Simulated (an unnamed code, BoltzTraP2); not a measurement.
# Carriers in CsCuI2 (invented, CuAu-ordered zincblende type)

Aim: where do the bands of CsCuI2 (invented, CuAu-ordered zincblende type) have their extrema, how heavy are electrons and holes, and what Seebeck coefficient follows?

Program: the unnamed code. Level of theory: DFT PBE, scalar-relativistic, plane waves, PAW. Results are calculated unless marked as measured.

### Step 1. Starting point

It takes space group P-4m2 (No. 115, tetragonal). The conventional cell has a = 5.324 Å, b = 5.324 Å, c = 7.529 Å, α = 90.00°, β = 90.00°, γ = 90.00°. Cs has 4 I at 3.26 Å nearest. Cu has 4 I at 3.26 Å nearest. Nearest to I lie 2 Cs at 3.26 Å and 2 Cu at 3.26 Å. Farther neighbours and most contacts between anions are not listed.

### Step 2. A first look on a coarse mesh

A cheap first run: it tells metal from semiconductor and sets the mesh and the occupations of what follows.

The input, input.yaml:

```yaml
crystal:
  lattice:
    - [5.32356, 0.0, 0.0]
    - [0.0, 5.32356, 0.0]
    - [0.0, 0.0, 7.52865]
  atoms:
    - { symbol: Cs, position: [0.0, 0.0, 0.0] }
    - { symbol: Cu, position: [0.5, 0.5, 0.5] }
    - { symbol: I, position: [0.0, 0.5, 0.25] }
    - { symbol: I, position: [0.5, 0.0, 0.75] }
kpoints:
  mp_grid: { grid: [4, 4, 4] }
hamiltonian:
  xc: pbe
scf:
  occupations: { method: gaussian, width: 0.1 }
output:
  forces: true
  stress: true
  eigenvalues: true
```

Started as:

```console
$ dft run input.yaml --threads 2 --pin off --max-ram 5120MiB --backend cpu --events-out ev --progress --plain --runs-dir out
```

Numbers of over 12 decimals in the logs are rounded to 6 here.

Output:

```text
Engine: dft, x86_64-unknown-linux-gnu
Pseudopotentials: kind: paw
Pseudopotential: Cs, paw, valence charge 9, recommended cutoff 420 eV (normal), Cs.paw
Pseudopotential: Cu, paw, valence charge 19, recommended cutoff 420 eV (normal), Cu.paw
Pseudopotential: I, paw, valence charge 17, recommended cutoff 420 eV (normal), I.paw
Functional definition: PBE
  parameter kappa = 0.804
  parameter beta = 0.066725
  exchange = pbe_x(kappa = kappa, mu = beta*pi^2/3)
  correlation = pbe_c(beta = beta)
Crystal: 4 atoms, lattice volume = 213.364 Å³
Basis set: ecut = 420 eV, 4185 PW (Γ), exchange–correlation on 72×72×108 points (8 copies of the dense FFT grid, shifted against one another)
Bands: 38, of which v1, the nominal top of the filled ones, is band 31 counted from 1 (30 counted from 0)
Symmetry: 8 space group operations
Space group: P-4m2 (ITA 115), of the structure as read, at distance tolerance 6.0e-5 Å
k-points: 18 of 64 (time reversal used)
Non-local potential: Cs, projectors of the file, l = 0: 3, l = 1: 2, l = 2: 2, l = 3: 2
Non-local potential: Cu, projectors of the file, l = 0: 3, l = 1: 2, l = 2: 3, l = 3: 1
Non-local potential: I, projectors of the file, l = 0: 2, l = 1: 2, l = 2: 2, l = 3: 2
PAW form: soft (Blöchl's): semilocal exchange-correlation on the pseudo side does not see the compensation charge
PAW one-centre angular grid: Cs, 194 points (default); XC on 64 Gauss nodes
PAW one-centre angular grid: Cu, 590 points (default); XC on 64 Gauss nodes
PAW one-centre angular grid: I, 590 points (default); XC on 64 Gauss nodes
Initial density: superposition of atomic densities (neutral atoms: chi_scale 0, normalization atom), corrected by the library's trained network
Initial wavefunctions: pseudopotential atomic-orbital guess
Functional: x = pbe(κ = 0.804, μ = 0.219515), c = pbe(β = 0.066725)
SCF iter   1: F=—  HF=-27322.669068 eV  |F-HF|=—  |Δ(HF+E_count)|=         —  Δρ=1.76e-3  dr2=5.96e-3  ethr=1.77e-3  ⟨swp⟩=9.4  Hψ=3364  notcnv=0
preconditioner: auto → Resta (q_TF=auto, 2.220 Å⁻¹)  ε∞=4.0  [insulator: Δε(μ)=1.163 eV  Ē_g=8.365 eV  σ=0.100 eV  W_gap=1.00  n_scr=36 (ndim 8)  ℏωp=14.4 eV  f_vac=0.317  D(μ)=0.00/eV (n_scr^D=0)  ε∞_Penn≈4.0]
SCF iter   2: F=—  HF=-27322.670340 eV  |F-HF|=—  |Δ(HF+E_count)|=   1.27e-3  Δρ=6.91e-4  dr2=1.17e-3  ethr=9.61e-6  ⟨swp⟩=2.0  Hψ=1368  notcnv=0  defer=2
SCF iter   3: F=—  HF=-27322.670353 eV  |F-HF|=—  |Δ(HF+E_count)|=   1.23e-5  Δρ=7.12e-4  dr2=8.03e-4  ethr=1.88e-6  ⟨swp⟩=2.0  Hψ=1204  notcnv=0
automatic band count: iteration 3 solves 37 bands in place of 38: the levels show a gap, and the empty bands left out lie too high to hold charge; the band table lists the bands solved (type scf.n_extra_bands for more)
SCF iter   4: F=—  HF=-27322.670528 eV  |F-HF|=—  |Δ(HF+E_count)|=   1.75e-4  Δρ=2.10e-4  dr2=1.48e-4  ethr=1.29e-6  ⟨swp⟩=2.0  Hψ=828  notcnv=0
SCF iter   5: F=—  HF=-27322.670633 eV  |F-HF|=—  |Δ(HF+E_count)|=   1.05e-4  Δρ=5.56e-5  dr2=2.21e-5  ethr=2.39e-7  ⟨swp⟩=2.0  Hψ=856  notcnv=0
SCF iter   6: F=—  HF=-27322.670680 eV  |F-HF|=—  |Δ(HF+E_count)|=   4.68e-5  Δρ=1.79e-5  dr2=1.32e-6  ethr=3.56e-8  ⟨swp⟩=2.0  Hψ=883  notcnv=0
SCF iter   7: F=—  HF=-27322.670682 eV  |F-HF|=—  |Δ(HF+E_count)|=   2.19e-6  Δρ=9.46e-6  dr2=3.00e-7  ethr=2.13e-9  ⟨swp⟩=2.0  Hψ=1094  notcnv=0
SCF iter   8: F=-27322.670683 eV  HF=-27322.670683 eV  |F-HF|=1.62e-8  |Δ(HF+E_count)|=   3.49e-7  Δρ=2.18e-6  dr2=1.44e-8  ethr=1.61e-10  ⟨swp⟩=10.5  Hψ=3248  notcnv=0
SCF 1 converged in 8 iterations: F = -27322.670683 eV  dr2 = 1.44e-8
  greatest PAW one-centre occupation: 1.000 electrons in one spin orbital (limit 2), on the Cu atom at site 1 (counted from 0), in its partial waves of l = 0
SCF converged after 8 iterations
Free energy (F): -27322.670683 eV
Harris-Foulkes:  -27322.670683 eV  (|F-HF|=1.62e-8)
Internal energy: -27322.670683 eV  (E = F + TS)
E sigma→0 (E₀):  -27322.670683 eV
Fermi energy:    2.876336 eV
--- Per-component energies (eV) ---
  E_band       = -1510.770240
  E_kinetic    = 822.615097
  E_local      = -12080.008838  (includes V_loc(G=0)·N_el)
  E_nonlocal   = 265.168681
  E_hartree    = 5662.426307
  E_xc         = -515.689610
  E_vxc        = -493.152470  (∫ρ·V_xc dr)
  E_paw        = -16386.198167  (= ΣΔE_a)
  E_vpaw       = -1350.241156  (= ΣTr[D̂ρ^β])
  E_aug_tail   = 0.000266  (compensation charges beyond the density's cutoff)
  E_ewald      = -5090.984419
  E_smearing   = -0.000000  (= −TS)
  E_closure    = -0.000000  (closes the sum)
  Σ components = -27322.670683   (vs F -27322.670683, Δ=0.00e0)
--- Forces (eV/Å), atoms counted from 1 ---
  atom   1  Cs     0.00000000     0.00000000     0.00000000
  atom   2  Cu    -0.00000000     0.00000000     0.00000000
  atom   3  I      0.00000000     0.00000000     2.05914450
  atom   4  I     -0.00000000     0.00000000    -2.05914450
  max |Σ_I F_I| component: 4.44e-16 eV/Å
--- Stress (GPa, compression-positive) ---
        1.352394       0.000000      -0.000000
        0.000000       1.352394       0.000000
       -0.000000       0.000000       1.201345
  P = ⅓ Tr σ = 1.3020 GPa (13.020 kbar)
--- Band table (eV; the first three rows and the last of 18) ---
  k-point 0: bands = [... 27 lower, 1.9766, 2.1604, 2.2114, 2.2114, 3.4720, 6.1863, 7.1290, 7.9636, ... 2 higher]
  k-point 1: bands = [... 27 lower, 1.9767, 2.1551, 2.2432, 2.2432, 3.6899, 6.0822, 7.4702, 7.5860, ... 2 higher]
  k-point 2: bands = [... 27 lower, 1.9767, 2.1512, 2.2744, 2.2744, 3.9424, 5.9069, 7.5067, 7.7187, ... 2 higher]
  k-point 17: bands = [... 27 lower, 2.0217, 2.0217, 2.0355, 2.1302, 4.7669, 6.6696, 6.6696, 7.4059, ... 2 higher]
```

Elapsed: 8.7 s, on 2 threads of Intel Xeon Platinum 8259CL at 2.50GHz (Skylake/Cascade Lake), shared host; peak memory 0.54 GiB.

In the SCF lines HF is the Harris–Foulkes energy and dr2 the Hartree energy of the density residual, in eV; the loop may stop once dr2 is under the threshold and the program's other checks hold. Hψ counts applications of the Hamiltonian.

A gap read on the k-mesh alone can miss the band edges.

This step gave:

* free energy: -27322.6707 eV
* pressure: 1.302 GPa
* energy per atom: -6830.6677 eV
* volume per atom: 53.34 Å³
* VBM k: 0, 0, -0.5
* CBM k: 0, 0, 0
* gap on the ground-state mesh: 1.198 eV
* direct gap on the ground-state mesh: 1.261 eV

Force by atom:

```tsv
atom	x (eV/Å)	y (eV/Å)	z (eV/Å)	size
Cs1	0.00	0.00	0.00	0.00
Cu2	0.00	0.00	0.00	0.00
I3	0.00	0.00	2.06	2.06
I4	0.00	0.00	-2.06	2.06
```

The cell starts compressed (1.3 GPa), and the mesh shows a gap of 1.20 eV.

### Step 3. Rough relaxation

The start is far from rest, so a rough relaxation on the coarse mesh comes first.

input.yaml: that of step 2 with these lines changed.

```diff
@@ -20 +20,6 @@
   eigenvalues: true
+relax:
+  adjacent_minimum: "off"
+  f_tol: 0.05
+  max_steps: 80
+  cell: { stress_tol: 0.5 }
```

Output:

```text
[...]
Crystal: 4 atoms, lattice volume = 213.364 Å³
Basis set: ecut = 420 eV, 4185 PW (Γ), exchange–correlation on 72×72×108 points (8 copies of the dense FFT grid, shifted against one another)
Bands: 38, of which v1, the nominal top of the filled ones, is band 31 counted from 1 (30 counted from 0)
Symmetry: 8 space group operations
[...]
k-points: 18 of 64 (time reversal used)
[...]
SCF iter   1: F=—  HF=-27322.669068 eV  |F-HF|=—  |Δ(HF+E_count)|=         —  Δρ=1.76e-3  dr2=5.96e-3  ethr=1.77e-3  ⟨swp⟩=9.4  Hψ=3364  notcnv=0
[...]
SCF iter   8: F=-27322.670683 eV  HF=-27322.670683 eV  |F-HF|=1.64e-8  |Δ(HF+E_count)|=   3.49e-7  Δρ=2.13e-6  dr2=1.42e-8  ethr=1.61e-10  ⟨swp⟩=12.6  Hψ=3614  notcnv=0
SCF 1 converged in 8 iterations: F = -27322.670683 eV  dr2 = 1.42e-8
[...]
relax step   1: F+E_penalty+E_count = -27322.67068273 eV  Δ(F+E_penalty+E_count) = +0.000e0 eV  max|allowed force component| = 2.059e0 eV/Å  Δτ_max = 0.0000 Å  P = +1.302 GPa  Ω = 213.364 Å³  (8 SCF iters, dr2 threshold 1.00e-7 eV, accepted)
Crystal: 4 atoms, lattice volume = 216.490 Å³
[...]
iter 1 solved again at ethr=1.65e-4 eV; its pass at ethr=3.10e-3 eV (dr2=1.02e-1 eV) is discarded
[...]
SCF iter   7: F=-27323.379272 eV  HF=-27323.379272 eV  |F-HF|=1.93e-7  |Δ(HF+E_count)|=   3.37e-6  Δρ=1.16e-5  dr2=3.81e-7  ethr=6.45e-10  ⟨swp⟩=9.7  Hψ=3722  notcnv=0
SCF 2 converged in 7 iterations: F = -27323.379272 eV  dr2 = 3.81e-7
relax step   2: F+E_penalty+E_count = -27323.37927226 eV  Δ(F+E_penalty+E_count) = -7.086e-1 eV  max|allowed force component| = 1.516e0 eV/Å  Δτ_max = 0.1950 Å  P = +0.003 GPa  Ω = 216.490 Å³  energy of the carried Pulay correction = -2.930e-4 eV  (7 SCF iters, dr2 threshold 4.00e-7 eV, accepted)
Crystal: 4 atoms, lattice volume = 213.626 Å³
[...]
SCF iter   7: F=-27323.904050 eV  HF=-27323.904050 eV  |F-HF|=1.65e-7  |Δ(HF+E_count)|=   2.55e-6  Δρ=1.03e-5  dr2=2.74e-7  ethr=6.45e-10  ⟨swp⟩=9.7  Hψ=3508  notcnv=0
SCF 3 converged in 7 iterations: F = -27323.904050 eV  dr2 = 2.74e-7
relax step   3: F+E_penalty+E_count = -27323.90405020 eV  Δ(F+E_penalty+E_count) = -5.248e-1 eV  max|allowed force component| = 1.086e0 eV/Å  Δτ_max = 0.1949 Å  P = -0.673 GPa  Ω = 213.626 Å³  energy of the carried Pulay correction = -2.473e-5 eV  (7 SCF iters, dr2 threshold 4.00e-7 eV, accepted)
[... from here on, the SCF cycles and remarks between the steps are left out ...]
relax step   4: F+E_penalty+E_count = -27324.29461732 eV  Δ(F+E_penalty+E_count) = -3.906e-1 eV  max|allowed force component| = 6.407e-1 eV/Å  Δτ_max = 0.1949 Å  P = -0.894 GPa  Ω = 207.213 Å³  energy of the carried Pulay correction = +5.893e-4 eV  (7 SCF iters, dr2 threshold 4.00e-7 eV, accepted)
relax step   5: F+E_penalty+E_count = -27324.51416019 eV  Δ(F+E_penalty+E_count) = -2.195e-1 eV  max|allowed force component| = 7.002e-2 eV/Å  Δτ_max = 0.1979 Å  P = -0.397 GPa  Ω = 196.324 Å³  energy of the carried Pulay correction = +1.676e-3 eV  (8 SCF iters, dr2 threshold 4.00e-7 eV, accepted)
relax step   6: F+E_penalty+E_count = -27324.52591670 eV  Δ(F+E_penalty+E_count) = -1.176e-2 eV  max|allowed force component| = 1.078e-1 eV/Å  Δτ_max = 0.0390 Å  P = -0.022 GPa  Ω = 191.897 Å³  energy of the carried Pulay correction = +2.135e-3 eV  (6 SCF iters, dr2 threshold 4.00e-7 eV, accepted)
relax step   7: F+E_penalty+E_count = -27324.53142617 eV  Δ(F+E_penalty+E_count) = -5.509e-3 eV  max|allowed force component| = 7.417e-2 eV/Å  Δτ_max = 0.0181 Å  P = -0.045 GPa  Ω = 191.793 Å³  energy of the carried Pulay correction = +2.145e-3 eV  (6 SCF iters, dr2 threshold 4.00e-7 eV, accepted)
relax step   8: F+E_penalty+E_count = -27324.55482629 eV  Δ(F+E_penalty+E_count) = -2.340e-2 eV  max|allowed force component| = 1.309e-1 eV/Å  Δτ_max = 0.1131 Å  P = -0.037 GPa  Ω = 188.211 Å³  energy of the carried Pulay correction = +2.524e-3 eV  (8 SCF iters, dr2 threshold 3.44e-7 eV, accepted)
relax step   9: F+E_penalty+E_count = -27324.56034257 eV  Δ(F+E_penalty+E_count) = -5.516e-3 eV  max|allowed force component| = 6.797e-2 eV/Å  Δτ_max = 0.0074 Å  P = +0.020 GPa  Ω = 187.250 Å³  energy of the carried Pulay correction = +2.627e-3 eV  (6 SCF iters, dr2 threshold 4.00e-7 eV, accepted)
relax step  10: F+E_penalty+E_count = -27324.56305932 eV  Δ(F+E_penalty+E_count) = -2.717e-3 eV  max|allowed force component| = 6.473e-3 eV/Å  Δτ_max = 0.0050 Å  P = +0.003 GPa  Ω = 186.977 Å³  energy of the carried Pulay correction = +2.656e-3 eV  (6 SCF iters, dr2 threshold 2.89e-7 eV, accepted)
Basis set: ecut = 420 eV, 3639 PW (Γ), exchange–correlation on 72×72×120 points (8 copies of the dense FFT grid, shifted against one another)
[...]
SCF iter   8: F=-27324.560687 eV  HF=-27324.560687 eV  |F-HF|=1.80e-8  |Δ(HF+E_count)|=   6.09e-9  Δρ=8.15e-7  dr2=1.91e-9  ethr=6.45e-12  ⟨swp⟩=5.4  Hψ=3281  notcnv=0
SCF 11 converged in 8 iterations: F = -27324.560687 eV  dr2 = 1.91e-9
relax step  11: F+E_penalty+E_count = -27324.56068729 eV  Δ(F+E_penalty+E_count) = +2.372e-3 eV  max|allowed force component| = 6.006e-3 eV/Å  Δτ_max = 0.0000 Å  P = +0.003 GPa  Ω = 186.977 Å³  stress off target by 4.60e-2 GPa  SCF on the basis re-selected at this cell (its energy is not comparable with the rows above)  (8 SCF iters)
basis re-selected at this cell: Δ(F+E_penalty+E_count) = +2.372e-3 eV, ΔP = +0.000 GPa vs the last step (what re-selecting the basis moved, of the pressure what is left beyond the Pulay correction that the steps carried, after the strain that the cell walked since its last selection, with what the two solves' SCF thresholds leave and, on support functions, any second-order correction that the steps lacked; it is no measure of the basis error at this ecutwfc). The dense FFT grid was sized anew with the basis: this SCF ran on 36×36×60 points, the steps before it on 36×36×54, so part of this shift can come from that change (see relax.cell in the input reference). [rest of the remark cut]
SCF converged after 8 iterations
Free energy (F): -27324.560687 eV
[...]
Internal energy: -27324.560687 eV  (E = F + TS)
E sigma→0 (E₀):  -27324.560687 eV
Fermi energy:    4.892115 eV
[...]
--- Forces (eV/Å), atoms counted from 1 ---
  atom   1  Cs    -0.00000000     0.00000000     0.00000000
  atom   2  Cu     0.00000000    -0.00000000    -0.00000000
  atom   3  I     -0.00000000     0.00000000     0.00600647
  atom   4  I     -0.00000000     0.00000000    -0.00600647
  max |Σ_I F_I| component: 2.53e-16 eV/Å
--- Stress (GPa, compression-positive) ---
       -0.017741       0.000000       0.000000
        0.000000      -0.017741       0.000000
        0.000000       0.000000       0.045976
  P = ⅓ Tr σ = 0.0035 GPa (0.035 kbar)
--- Band table (eV; the first three rows and the last of 18) ---
  k-point 0: bands = [... 27 lower, 3.4060, 4.1704, 4.1704, 4.1814, 5.5559, 7.0103, 7.7145, 8.2600, ... 3 higher]
  k-point 1: bands = [... 27 lower, 3.4053, 4.0960, 4.1940, 4.1940, 5.8907, 7.1904, 7.3903, 8.3778, ... 3 higher]
  k-point 2: bands = [... 27 lower, 3.4043, 4.0319, 4.2179, 4.2179, 6.4922, 6.7150, 7.8125, 7.8431, ... 3 higher]
  k-point 17: bands = [... 27 lower, 3.2802, 3.2802, 3.6545, 3.7438, 7.3140, 7.8930, 7.8930, 8.7462, ... 3 higher]
--- Relaxed structure (10 steps of the walk, 10 accepted, 1 SCFs on fresh bases) ---
  F+E_penalty+E_count = -27324.56068729 eV   max|allowed force component| = 6.006e-3 eV/Å   (the final SCF, on the basis selected at the relaxed cell)
  cell:  # Å, volume = 186.9769 Å³
    - [4.790905, 0.0, 0]
    - [0.0, 4.790905, 0.0]
    - [0, 0.0, 8.146160]
  atoms:
    - { symbol: Cs, position: [0, 0.0, 2.3041627329956993e-19] }
    - { symbol: Cu, position: [0.5, 0.5, 0.5] }
    - { symbol: I, position: [0, 0.5, 0.343376] }
    - { symbol: I, position: [0.5, 0.0, 0.656624] }
```

The job ended after 1.7 min (2 threads; peak memory 0.59 GiB).

Step by step:

```tsv
step	energy less that of the first step (eV)	largest force component (eV/Å)	pressure (GPa)	volume (Å³)
1	0.0000	2.0591	1.30	213.36
2	-0.7086	1.5156	0.00	216.49
3	-1.2334	1.0865	-0.67	213.63
4	-1.6239	0.6407	-0.89	207.21
5	-1.8435	0.0700	-0.40	196.32
6	-1.8552	0.1078	-0.02	191.90
7	-1.8607	0.0742	-0.04	191.79
8	-1.8841	0.1309	-0.04	188.21
9	-1.8897	0.0680	0.02	187.25
10	-1.8924	0.0065	0.00	186.98
11*	-1.8900	0.0060	0.00	186.98
```

Relaxation steps marked * repeat the geometry before them on a plane-wave basis chosen anew for their cell, so energy and pressure can jump there.

The run keeps the 8 symmetry operations that it works with, so distortions that break them were not tested.

```tsv
conventional cell, symmetrised	before	after	change
a (Å)	5.324	4.791	-10.0 %
b (Å)	5.324	4.791	-10.0 %
c (Å)	7.529	8.146	+8.2 %
volume (Å³/atom)	53.34	46.74	-12.4 %
```

The atoms that moved most (Å, as changes of fractional coordinates times the final cell):

```tsv
atom	dx	dy	dz	length
I3	0.000	0.000	0.761	0.761
I4	0.000	0.000	-0.761	0.761
```

The relaxed structure:

```cif
data_structure
_symmetry_space_group_name_H-M 'P 1'
_symmetry_Int_Tables_number 1
_cell_length_a 4.7909
_cell_length_b 4.7909
_cell_length_c 8.1462
_cell_angle_alpha 90.000
_cell_angle_beta 90.000
_cell_angle_gamma 90.000
_cell_volume 186.98
loop_
_atom_site_label
_atom_site_type_symbol
_atom_site_fract_x
_atom_site_fract_y
_atom_site_fract_z
_atom_site_occupancy
Cs1 Cs 0.00000 0.00000 0.00000 1
Cu2 Cu 0.50000 0.50000 0.50000 1
I3 I 0.00000 0.50000 0.34338 1
I4 I 0.50000 0.00000 0.65662 1
```

Numbers from this step:

| Item | Value |
| --- | --- |
| free energy | -27324.5607 eV |
| pressure | 0.003498 GPa |
| energy per atom | -6831.1402 eV |
| volume per atom | 46.74 Å³ |
| gap on the ground-state mesh | 1.338 eV |
| direct gap on the ground-state mesh | 1.375 eV |

The relaxation ends with a largest force component of 0.0060 eV/Å and a pressure of 0.00 GPa.

(Continued in part 2 of 3.)

[Launcher and loader lines and one remark on files are left out of these logs.]

[Logs are printed without paths, hosts, clocks, repeated set-up lines and the standing remarks that a program may print on its own settings, such as how far it seeks lower states.]

[Hosts, paths, dates, database ids (printed as entryN), source tags and the programs' standing remarks are cut or masked in the printed files.]
